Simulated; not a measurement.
Computed results, one entry a study.

```
BaPbO3 (model cell, started as cubic perovskite with Pb in the octahedra): from 
1.0
     4.28106    0.00000    0.00000
     0.00000    4.28106    0.00000
     0.00000    0.00000    4.28106
Ba Pb O
1 1 3
Direct
  0.00000 0.00000 0.00000
  0.50000 0.50000 0.50000
  0.50000 0.50000 0.00000
  0.50000 0.00000 0.50000
  0.00000 0.50000 0.50000
# method: DFT PBEsol, scalar-relativistic, plane waves, PAW; PAW set soft_1
# program: unnamed code
# settings of one run: cutoff 420 eV, 8×8×8 k-mesh, 4×4×4 q-mesh, Methfessel-Paxton occupations, smearing width 0.2 eV, PAW set soft 1
# cost: 4 runs, 14 min in all on 4 threads of Arm Neoverse V1, shared host (the runs of this entry)
# notes: The structure was built from a prototype and need not be the compound’s stable phase. The program’s warnings: vibrations at or below zero. With no gap, or one that is small against the smearing, the frequencies hang on the k mesh and the smearing, most of all near Kohn anomalies. Spin-orbit coupling is left out, which can matter for the heavy elements here. The PAW files were made for PBE and serve the other functionals too. The starting cell was built on a prototype and not taken from a measurement, so the phase need not exist. These are harmonic frequencies at zero temperature: anharmonic shifts, linewidths and thermal expansion are left out.
# space group after relaxation (within 0.01 Å): Pm-3m
# volume per atom: 15.7 Å³
# electronic character: no gap on this mesh
# highest optical mode at the zone centre (no LO-TO term): 564 cm⁻¹
# lowest optical zone-centre mode: 44.0 cm⁻¹
# lowest mode on the q mesh (acoustic modes at Γ apart): -163 cm⁻¹
# highest frequency on the path or at a solved wavevector: 660 cm⁻¹
# imaginary modes on the 4×4×4 q mesh: yes
```

[Logs are printed without paths, hosts, clocks, repeated set-up lines and the standing remarks that a program may print on its own settings, such as how far it seeks lower states.]

[Hosts, paths, dates, database ids (printed as entryN), source tags and the programs' standing remarks are cut or masked in the printed files.]
